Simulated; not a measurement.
# Calculated records

```
A hypothetical structure for LuTi3B
1.0
     4.41000    0.00000    0.00000
     0.00000    4.41000    0.00000
     0.00000    0.00000    4.41000
Lu Ti B
1 3 1
Direct
  0.00000 0.00000 0.00000
  0.50000 0.00000 0.50000
  0.50000 0.50000 0.00000
  0.00000 0.50000 0.50000
  0.50000 0.50000 0.50000
# method: DFT, PBEsol, plane-wave PAW, files of the set soft_1, scalar-relativistic, no spin, cell and ions relaxed at zero pressure; PAW set soft_1
# program: unnamed code
# settings: cutoff 420 eV, 6×6×6 k-mesh, Fermi-Dirac occupations, smearing width 0.05 eV, PAW set soft 1
# cost: 1 run, 14 s in all on 4 threads of Intel Xeon Platinum 8259CL at 2.50GHz (Skylake/Cascade Lake), shared host (the runs of this entry)
# notes: Spin-orbit coupling is left out, which can matter for elements this heavy. The runs have no spin, and magnetism wasn’t tested.
# space group, relaxed: Pm-3m
# conventional cell: a = 4.410, b = 4.410, c = 4.410 Å; α = 90.0°, β = 90.0°, γ = 90.0°
# volume per atom: 17.15 Å³ (guess 15.17)
```

[Logs are printed without paths, hosts, clocks, repeated set-up lines and the standing remarks that a program may print on its own settings, such as how far it seeks lower states.]

[Hosts, paths, dates, database ids (printed as entryN), source tags and the programs' standing remarks are cut or masked in the printed files.]
